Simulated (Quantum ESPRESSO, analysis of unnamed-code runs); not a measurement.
Computed results, one entry a study. Some values are withheld and marked by numbers in brackets.

## Vibrations at Ca_Ba in BaO (Fm-3m) from displaced atoms (Quantum ESPRESSO)

The cell holds 64 atoms: 31 Ba, 32 O and 1 Ca. Its edges and angles: a = 11.187 Å, b = 11.187 Å, c = 11.187 Å, α = 90.0°, β = 90.0°, γ = 90.0°. It derives from BaO. Nearest the centre at fractional (0.500, 0.500, 0.500): Ca57 at 0.30 Å, O46 at 2.40 Å, O31 at 2.45 Å, O53 at 2.46 Å, O62 at 2.82 Å, O63 at 2.90 Å, O61 at 2.91 Å, Ba59 at 3.76 Å.

- method: Quantum ESPRESSO plane-wave DFT, PBE, GBRV 1.5 PBE potentials; relaxation of all atoms of a defect supercell at fixed charge in a uniform background (and 2 further levels or steps)
- program: Quantum ESPRESSO 7.5 and analysis of the unnamed code runs 0.2.0
- settings of one run: cutoff 612.256 eV, 264 bands, valence Ca: 10.0, Ba: 10.0, O: 6.0 e, potential kinds Ca: us, Ba: us, O: us
- cost: 43 runs, 2.8 h in all on 4 MPI ranks of Intel Xeon 6975P-C (Granite Rapids), shared host (the runs of this entry)
- notes: The program’s warnings: negative rho. Limits: harmonic modes at zero temperature, one cell at the zone centre, and PBE’s own bond lengths, which move frequencies by a few per cent; hydrogen in a bridge or a short hydrogen bond is strongly anharmonic, and modes on the outer displaced atoms depend on the cut.
- atoms displaced: 7
- highest modes: [2]
- highest mode lies on: [1]

Q: Give the missing entries.

[1] highest mode lies on (Ba31CaO32 (Ca_Ba)): 6 O atoms, share 0.92. The highest mode lies at 384 cm⁻¹, with a share of 0.92 on 6 O atoms.
[2] highest modes (Ba31CaO32 (Ca_Ba)): 384, 318, 314, 303 cm⁻¹. The highest mode lies at 384 cm⁻¹, with a share of 0.92 on 6 O atoms.

[Hosts, paths, dates, database ids (printed as entryN), source tags and the programs' standing remarks are cut or masked in the printed files.]
